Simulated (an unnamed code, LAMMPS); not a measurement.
# Amorphous ZrO2 at 4.68 g/cm^3 (84 atoms): geometry optimisation, part 3 of 4

How does amorphous ZrO2 at 4.68 g/cm^3 (84 atoms) relax, and what do bonds, charges and levels look like afterwards?

unnamed code; Kohn-Sham DFT, PBE, PAW (set soft_2), plane waves.

The cell: 28 Zr and 56 O. The quench rate of 50 K/ps is orders of magnitude faster than experiment. The starting topology of bonds comes from the classical model. Only the Γ point is sampled in the main run, in a cell whose shortest periodic width is 11 Å.

So far. Step 4 (Relaxation): The relaxation changed the energy by -31.5 meV/atom, and atoms moved by 0.28 Å r.m.s., 0.99 Å at most.

## Step 6: Single point at the relaxed geometry

One more single point at the end of the walk gives the fuller output and checks the residual forces.

The input, input.yaml:

```yaml
crystal:
  lattice:
    - [10.6975, 0.0, 0.0]
    - [0.0, 10.6975, 0.0]
    - [0.0, 0.0, 10.6975]
  atoms:
    - { symbol: Zr, position: [0.93481, 0.53672, 0.90933] }
    - { symbol: Zr, position: [0.67371, 0.55325, 0.38524] }
    - { symbol: Zr, position: [0.50246, 0.06527, 0.1267] }
    - { symbol: Zr, position: [0.34692, 0.19807, 0.88321] }
    - { symbol: Zr, position: [0.30023, 0.22019, 0.40325] }
    - { symbol: Zr, position: [0.85235, 0.79463, 0.73077] }
    - { symbol: Zr, position: [0.07805, 0.0435, 0.57976] }
    - { symbol: Zr, position: [0.15571, 0.41745, 0.12474] }
    - { symbol: Zr, position: [0.24847, 0.53734, 0.36673] }
    - { symbol: Zr, position: [0.04721, 0.38006, 0.60679] }
    - { symbol: Zr, position: [0.80496, 0.87608, 0.43511] }
    - { symbol: Zr, position: [0.29875, 0.88464, 0.87063] }
    - { symbol: Zr, position: [0.11641, 0.73231, 0.08348] }
    - { symbol: Zr, position: [0.10656, 0.71253, 0.61026] }
    - { symbol: Zr, position: [0.84438, 0.25794, 0.08237] }
    - { symbol: Zr, position: [0.02259, 0.02411, 0.25096] }
    - { symbol: Zr, position: [0.50059, 0.40862, 0.60172] }
    - { symbol: Zr, position: [0.77512, 0.26631, 0.38856] }
    - { symbol: Zr, position: [0.29439, 0.50416, 0.8466] }
    - { symbol: Zr, position: [0.77325, 0.84085, 0.07653] }
    - { symbol: Zr, position: [0.45466, 0.65593, 0.12717] }
    - { symbol: Zr, position: [0.42102, 0.72802, 0.62616] }
    - { symbol: Zr, position: [0.56579, 0.01742, 0.56982] }
    - { symbol: Zr, position: [0.63354, 0.51706, 0.86583] }
    - { symbol: Zr, position: [0.99992, 0.02524, 0.88575] }
    - { symbol: Zr, position: [0.3002, 0.8713, 0.36364] }
    - { symbol: Zr, position: [0.50556, 0.36242, 0.1477] }
    - { symbol: Zr, position: [0.80121, 0.24243, 0.73736] }
    - { symbol: O, position: [0.87337, 0.28121, 0.55274] }
    - { symbol: O, position: [0.61595, 0.35418, 0.46254] }
    - { symbol: O, position: [0.42654, 0.13934, 0.51905] }
    - { symbol: O, position: [0.45153, 0.86356, 0.4915] }
    - { symbol: O, position: [0.81894, 0.44065, 0.35247] }
    - { symbol: O, position: [0.87455, 0.89904, 0.23347] }
    - { symbol: O, position: [0.68769, 0.04051, 0.42997] }
    - { symbol: O, position: [0.14922, 0.22614, 0.55121] }
    - { symbol: O, position: [0.27669, 0.67353, 0.50675] }
    - { symbol: O, position: [0.83516, 0.17251, 0.91647] }
    - { symbol: O, position: [0.92693, 0.76415, 0.54367] }
    - { symbol: O, position: [0.72349, 0.72866, 0.35731] }
    - { symbol: O, position: [0.44518, 0.87971, 0.73976] }
    - { symbol: O, position: [0.34619, 0.47819, 0.18494] }
    - { symbol: O, position: [0.67021, 0.99544, 0.09835] }
    - { symbol: O, position: [0.49496, 0.23217, 0.00602] }
    - { symbol: O, position: [0.08454, 0.53281, 0.50212] }
    - { symbol: O, position: [0.93336, 0.69245, 0.04201] }
    - { symbol: O, position: [0.6582, 0.39196, 0.72809] }
    - { symbol: O, position: [0.21631, 0.06342, 0.81771] }
    - { symbol: O, position: [0.18377, 0.45268, 0.72002] }
    - { symbol: O, position: [0.25805, 0.71796, 0.74948] }
    - { symbol: O, position: [0.3968, 0.01579, 0.97551] }
    - { symbol: O, position: [0.17978, 0.88563, 0.53618] }
    - { symbol: O, position: [0.13663, 0.85714, 0.23082] }
    - { symbol: O, position: [0.97244, 0.13392, 0.72418] }
    - { symbol: O, position: [0.98091, 0.38698, 0.0566] }
    - { symbol: O, position: [0.4602, 0.56399, 0.75042] }
    - { symbol: O, position: [0.61816, 0.73546, 0.07265] }
    - { symbol: O, position: [0.76253, 0.64757, 0.82993] }
    - { symbol: O, position: [0.84716, 0.90049, 0.90294] }
    - { symbol: O, position: [0.76337, 0.43231, 0.97015] }
    - { symbol: O, position: [0.35069, 0.40448, 0.47103] }
    - { symbol: O, position: [0.3995, 0.32306, 0.75774] }
    - { symbol: O, position: [0.93485, 0.40099, 0.76629] }
    - { symbol: O, position: [0.95544, 0.01157, 0.44433] }
    - { symbol: O, position: [0.13919, 0.55947, 0.96643] }
    - { symbol: O, position: [0.12621, 0.5823, 0.21856] }
    - { symbol: O, position: [0.1775, 0.34672, 0.29823] }
    - { symbol: O, position: [0.41485, 0.95195, 0.24257] }
    - { symbol: O, position: [0.67942, 0.27742, 0.18782] }
    - { symbol: O, position: [0.57592, 0.52804, 0.23259] }
    - { symbol: O, position: [0.11882, 0.87521, 0.95331] }
    - { symbol: O, position: [0.35079, 0.69845, 0.28412] }
    - { symbol: O, position: [0.48474, 0.50525, 0.99279] }
    - { symbol: O, position: [0.99252, 0.65504, 0.75925] }
    - { symbol: O, position: [0.2537, 0.33629, 0.96935] }
    - { symbol: O, position: [0.54683, 0.58741, 0.53355] }
    - { symbol: O, position: [0.4228, 0.21941, 0.2455] }
    - { symbol: O, position: [0.01696, 0.90464, 0.71799] }
    - { symbol: O, position: [0.01728, 0.08938, 0.06981] }
    - { symbol: O, position: [0.19273, 0.06418, 0.35656] }
    - { symbol: O, position: [0.71536, 0.86707, 0.61382] }
    - { symbol: O, position: [0.66005, 0.131, 0.68756] }
    - { symbol: O, position: [0.9014, 0.18995, 0.25835] }
    - { symbol: O, position: [0.32191, 0.73898, 0.01197] }
kpoints:
  mp_grid: { grid: [1, 1, 1] }
hamiltonian:
  xc: pbe
scf:
  occupations: { method: fermi_dirac, width: 0.025 }
output:
  forces: true
  stress: true
  populations: true
  dos:
    method: { smearing: { sigma: 0.08 } }
    de: 0.05
    projected: { site_lists: { O: [O], Zr: [Zr] } }
  eigenvalues: true
  write_density: true
  write_potential: true
  volumetric_format: npy
```

The run is started by

```
$ dft run input.yaml --threads 4 --pin off --max-ram 8192MiB --backend cpu --events-out ev --progress --plain --runs-dir out
```

Numbers of over 12 decimals in the logs are rounded to 6 here.

Output:

```text
[...]
Crystal: 84 atoms, lattice volume = 1224.185 Å³
Basis set: ecut = 420 eV, 23847 PW (Γ), exchange–correlation on 144×144×144 points (8 copies of the dense FFT grid, shifted against one another)
Bands: 420, of which v1, the nominal top of the filled ones, is band 336 counted from 1 (335 counted from 0)
Symmetry: 1 space group operations
[...]
k-points: 1
[...]
SCF iter   1: F=—  HF=-149058.775390 eV  |F-HF|=—  |Δ(HF+E_count)|=         —  Δρ=3.78e-3  dr2=1.79e-1  ethr=1.77e-3  ⟨swp⟩=5.0  Hψ=1569  notcnv=0  defer=40
[...]
SCF iter  10: F=-149058.764915 eV  HF=-149058.764915 eV  |F-HF|=1.31e-9  |Δ(HF+E_count)|=   1.56e-7  Δρ=1.57e-6  dr2=3.36e-8  ethr=1.49e-11  ⟨swp⟩=16.0  Hψ=3116  notcnv=0
SCF 1 converged in 10 iterations: F = -149058.764915 eV  dr2 = 3.36e-8
[...]
SCF converged after 10 iterations
Free energy (F): -149058.764915 eV
[...]
Internal energy: -149058.764915 eV  (E = F + TS)
E sigma→0 (E₀):  -149058.764915 eV
Fermi energy:    9.053000 eV
[...]
--- Forces (eV/Å), atoms counted from 1 ---
  atom   1  Zr    -0.00545540     0.00933844     0.00107001
  atom   2  Zr    -0.00103743    -0.00221584    -0.01004821
  atom   3  Zr     0.00888018    -0.01794580    -0.02479399
  atom   4  Zr    -0.01302324    -0.03018073     0.00364975
  atom   5  Zr     0.01520684     0.00640820     0.00930121
  atom   6  Zr    -0.02091006     0.01621985     0.01807742
  atom   7  Zr    -0.00029608    -0.00988494     0.01310070
  atom   8  Zr     0.00029314    -0.00019700    -0.00953787
  atom   9  Zr     0.00271735     0.00738858     0.00314385
  atom  10  Zr    -0.00969068    -0.00439590    -0.00294613
  atom  11  Zr     0.00036754     0.00923414    -0.01263844
  atom  12  Zr     0.00273144     0.00791510     0.03394967
  atom  13  Zr     0.01710370     0.03947542    -0.01364487
  atom  14  Zr     0.01277415     0.01642711     0.00580239
[...]
atom  83  O     -0.00391239    -0.00329192     0.03363354
  atom  84  O      0.00262343    -0.00052952     0.01682364
  max |Σ_I F_I| component: 6.55e-5 eV/Å
--- Stress (GPa, compression-positive) ---
       -5.366841       0.837182       0.614436
        0.837182      -6.141871       0.535299
        0.614436       0.535299      -5.248371
  P = ⅓ Tr σ = -5.5857 GPa (-55.857 kbar)
--- Band table (eV) ---
[...]
--- Löwdin populations: 84 sites ---
  site symbol       q [e]
     0     Zr     10.4893
     1     Zr     10.5469
     2     Zr     10.5278
[...]
83      O      6.7316
  spilling = 0.004416 (of n_electrons = 672.000000)
```

Run time: 23 s. Hardware: 4 threads of Arm Neoverse V1, shared host; peak memory 1.7 GiB.

Read from the output:

* free energy: -149058.7649 eV
* free energy per atom: -1774.5091 eV/atom
* SCF cycles: 10
* pressure: -5.586 GPa
* r.m.s. force component: 0.01154 eV/Å
* longest force: 0.04513 eV/Å
* Fermi energy: 9.053 eV
* gap (highest filled to lowest empty level): 3.67 eV
* spilling of the projection: 0.004416

Löwdin charges by element and coordination (they lack the spilled electrons, 0.035 e an atom on average):

```csv
element,coordination,atoms,mean charge (e),spread,least,most
O,all,56,-0.683,0.033,-0.757,-0.566
O,2,8,-0.638,0.0389,-0.695,-0.566
O,3,40,-0.688,0.0242,-0.757,-0.646
O,4,8,-0.708,0.0226,-0.729,-0.655
Zr,all,28,1.47,0.0221,1.42,1.51
Zr,5,6,1.47,0.0323,1.42,1.51
Zr,6,16,1.47,0.017,1.44,1.50
Zr,7,6,1.48,0.0214,1.44,1.51
```

Density of states as counts of states in windows of 1 eV (from the Fermi level), total and the larger projections:

```csv
from (eV),to (eV),total,O p,Zr d,O s
-18,-17,75.6,0.1,6.8,62.8
-17,-16,6.7,0.0,0.5,5.7
-16,-7,0.0,0.0,0.0,0.0
-7,-6,9.8,6.7,2.5,0.1
-6,-5,72.3,50.5,18.5,0.3
-5,-4,78.3,59.5,15.2,0.6
-4,-3,86.2,72.9,9.9,0.7
-3,-2,85.2,78.6,4.5,0.3
-2,-1,4.2,4.0,0.1,0.0
-1,1,0.0,0.0,0.0,0.0
1,2,4.5,0.5,3.6,0.1
2,3,64.5,6.3,54.1,1.0
3,4,71.4,10.7,54.8,1.8
```

Between -26 and -18 eV lie 30 more states.

The stored curve holds about 448 of the 672 electrons; the rest, give or take the few that broadening carries across the Fermi level, lie in deeper levels below its range.

The levels nearest the highest filled one (over half full), pooled over k-points and spins:

| level less the highest filled one (eV) | occupation |
| --- | --- |
| -0.274 | 2 |
| -0.234 | 2 |
| -0.215 | 2 |
| -0.185 | 2 |
| -0.124 | 2 |
| 0 | 2 |
| 3.67 | 0 |
| 3.81 | 0 |
| 3.87 | 0 |
| 3.93 | 0 |
| 3.97 | 0 |
| 4.05 | 0 |

Electrostatic potential energy in the ab plane at fractional z = 0.731, with atoms of Zr and O within 0.2 Å of it. With pseudopotentials it is smooth inside the atoms' cores, unlike the true potential.

Ten even steps from '0' (-41 eV) to '9' (14 eV), each cell a mean:
```
779999999999999999999999999998
126999999999645999999999988984
016999999998201799999998756784
679999999998423899999986200377
999999999998888999999974000058
999899744788778999999985000168
788888510488778899999987533677
268889733798888999999999888862
269999999999888999999999999962
799999999999622699999999999997
999999998889511499989999999999
999986688889855899889999999999
999840158889999999888999999989
899841269999998888622699998536
888987899998788898400489998324
888999999973248999744787778778
999999999973249999999752136899
999999999998789999998610003799
999999999999999999998610003799
599999999999999999977752136753
279999999999999999843787788610
489999999999999999966899999842
899999999999999999999999999998
999999999999999999999999999999
```
Columns run along a (10.7 Å; values clipped at the 3rd and 97th percentile), rows up along b (10.7 Å). Atoms in or near the plane, at fractional coordinates: Zr at (0.85, 0.79), Zr at (0.80, 0.24), O at (0.45, 0.88), O at (0.66, 0.39), O at (0.18, 0.45), O at (0.26, 0.72), O at (0.97, 0.13), O at (0.02, 0.90).

Valence density in the ab plane at fractional z = 0.731, with atoms of Zr and O within 0.2 Å of it. It is the smooth field of the valence electrons, not physical close to the nuclei.

Values in e/Å³, 13 rows by 16 columns, each cell a mean:
```
2.7 0.7 0.1 0.1 0.1 0.1 0.6 1.1 0.2 0.0 0.0 0.0 0.0 0.0 0.1 1.0
4.0 0.9 0.1 0.0 0.1 0.2 2.5 5.0 0.7 0.1 0.0 0.1 0.3 1.3 0.9 1.5
0.3 0.1 0.1 0.4 0.8 0.3 0.6 0.9 0.2 0.0 0.0 0.1 1.2 3.7 3.0 0.5
1.0 0.2 0.2 2.2 4.4 0.8 0.3 0.2 0.1 0.0 0.0 0.1 0.4 1.6 1.2 1.0
2.9 0.4 0.1 0.6 1.0 0.3 0.4 0.8 0.3 0.0 0.0 0.1 0.2 0.1 0.3 2.7
0.4 0.1 0.1 0.2 0.1 0.2 1.3 4.8 1.3 0.1 0.1 0.1 0.1 0.0 0.1 0.4
0.1 0.2 2.2 2.9 0.5 0.2 0.4 1.0 0.4 0.2 0.4 0.2 0.0 0.1 0.3 0.3
0.4 0.3 2.2 2.7 0.4 0.2 0.5 0.3 0.2 0.9 4.6 2.0 0.2 0.2 2.0 2.6
0.2 0.1 0.1 0.1 0.1 1.0 3.8 1.3 0.1 0.5 2.2 1.2 0.7 0.7 0.8 0.9
0.1 0.0 0.0 0.0 0.1 0.4 1.3 0.5 0.1 0.1 0.2 0.7 3.3 3.3 0.6 0.2
1.2 0.1 0.0 0.0 0.0 0.1 0.1 0.0 0.0 0.2 1.2 1.0 2.0 1.9 0.8 2.6
1.9 0.2 0.1 0.2 0.1 0.0 0.0 0.0 0.0 0.4 1.9 1.0 0.2 0.1 0.8 4.1
0.3 0.1 0.1 0.3 0.2 0.0 0.0 0.0 0.0 0.1 0.2 0.1 0.0 0.0 0.1 0.3
```
Columns run along a (10.7 Å), rows up along b (10.7 Å). Atoms in or near the plane, at fractional coordinates: Zr at (0.85, 0.79), Zr at (0.80, 0.24), O at (0.45, 0.88), O at (0.66, 0.39), O at (0.18, 0.45), O at (0.26, 0.72), O at (0.97, 0.13), O at (0.02, 0.90).

Mean Löwdin charges: O -0.68, Zr +1.47 e (they miss 0.44 % of the electrons, so they add up to more than the cell's charge). The largest share in the top eV of filled states is O p (94 % of the projected weight), and in the lowest eV of empty states Zr d (86 % of the projected weight).

The surroundings of Zr25, which has 7 bonded neighbours where the commonest count for Zr is 6, nearest first, numbered as they follow in the input and with coordinates relative to it.

| atom | x | y | z | distance (Å) | bonds | Löwdin charge (e) |
| --- | --- | --- | --- | --- | --- | --- |
| Zr25 | 0.00 | 0.00 | 0.00 | 0.00 | 7 | 1.47 |
| O79 | 0.19 | 0.69 | 1.97 | 2.09 | 3 | -0.71 |
| O54 | -0.29 | 1.16 | -1.73 | 2.10 | 3 | -0.68 |
| O59 | -1.63 | -1.33 | 0.18 | 2.12 | 3 | -0.67 |
| O71 | 1.27 | -1.60 | 0.72 | 2.17 | 3 | -0.67 |
| O78 | 0.18 | -1.29 | -1.79 | 2.22 | 4 | -0.69 |
| O38 | -1.76 | 1.58 | 0.33 | 2.39 | 3 | -0.66 |
| O48 | 2.31 | 0.41 | -0.73 | 2.46 | 3 | -0.76 |

The column of bonds counts only the pairs O-Zr within 2.83 Å; other neighbours, such as metal atoms beside each other in a compound, aren't counted, and periodic images can show an atom twice.

## Step 7: K-mesh 2×2×2

Large cells are often run on few k-points; this run checks whether the reference had enough.

Edit input.yaml of step 6 so:

```diff
@@ -8,3 +8,3 @@
 kpoints:
-  mp_grid: { grid: [1, 1, 1] }
+  mp_grid: { grid: [2, 2, 2] }
 hamiltonian:
@@ -22,4 +22 @@
   eigenvalues: true
-  write_density: true
-  write_potential: true
-  volumetric_format: npy
```

Output:

```text
[...]
Crystal: 84 atoms, lattice volume = 1224.185 Å³
Basis set: ecut = 420 eV, 23847 PW (Γ), exchange–correlation on 144×144×144 points (8 copies of the dense FFT grid, shifted against one another)
Bands: 420, of which v1, the nominal top of the filled ones, is band 336 counted from 1 (335 counted from 0)
Symmetry: 1 space group operations
[...]
k-points: 8
[...]
SCF iter   1: F=—  HF=-149058.836102 eV  |F-HF|=—  |Δ(HF+E_count)|=         —  Δρ=3.76e-3  dr2=1.78e-1  ethr=1.77e-3  ⟨swp⟩=5.0  Hψ=12515  notcnv=0  defer=330
[...]
SCF iter   9: F=—  HF=-149058.824653 eV  |F-HF|=—  |Δ(HF+E_count)|=   3.31e-7  Δρ=2.90e-6  dr2=1.23e-7  ethr=3.02e-10  ⟨swp⟩=2.0  Hψ=4530  notcnv=0  defer=622
SCF iter  10: F=-149058.824653 eV  HF=-149058.824653 eV  |F-HF|=4.07e-10  |Δ(HF+E_count)|=   1.53e-7  Δρ=1.53e-6  dr2=3.22e-8  ethr=1.49e-11  ⟨swp⟩=11.5  Hψ=13786  notcnv=0
SCF 1 converged in 10 iterations: F = -149058.824653 eV  dr2 = 3.22e-8
[...]
SCF converged after 10 iterations
Free energy (F): -149058.824653 eV
[...]
Internal energy: -149058.824653 eV  (E = F + TS)
E sigma→0 (E₀):  -149058.824653 eV
Fermi energy:    9.060117 eV
[...]
Σ components = -149058.824653   (vs F -149058.824653, Δ=0.00e0)
--- Forces (eV/Å), atoms counted from 1 ---
  atom   1  Zr    -0.00216729     0.00430201     0.03720389
  atom   2  Zr    -0.00880033    -0.00399162    -0.00991034
  atom   3  Zr     0.01560696    -0.03375348    -0.03600867
  atom   4  Zr    -0.01932304    -0.02988132     0.00586384
[...]
atom  84  O      0.01372657     0.00316505     0.03239270
  max |Σ_I F_I| component: 6.33e-5 eV/Å
--- Stress (GPa, compression-positive) ---
       -5.355040       0.848771       0.607592
        0.848771      -6.165302       0.534564
        0.607592       0.534564      -5.215658
  P = ⅓ Tr σ = -5.5787 GPa (-55.787 kbar)
--- Band table (eV; the first three rows and the last of 8) ---
[...]
--- Löwdin populations: 84 sites ---
  site symbol       q [e]
     0     Zr     10.4853
     1     Zr     10.5478
     2     Zr     10.5263
[...]
83      O      6.7317
  spilling = 0.004442 (of n_electrons = 672.000000)
```

Run time: 3.9 min. Hardware: 4 threads; peak memory 5.9 GiB.

The program notes that it cut back its work space to fit the memory limit.

Geometry and reference: those of the single point at the relaxed geometry.

Forces differ from those of the single point at the relaxed geometry by 10 meV/Å r.m.s.; the energy by -0.71 meV/atom. It took 3.9 min and 10 cycles; the reference's time can't be set against it, since the two runs asked for unlike analyses.

(Continued in part 4 of 4.)

[Logs are printed without paths, hosts, clocks, repeated set-up lines and the standing remarks that a program may print on its own settings, such as how far it seeks lower states.]

[Hosts, paths, dates, database ids (printed as entryN), source tags and the programs' standing remarks are cut or masked in the printed files.]
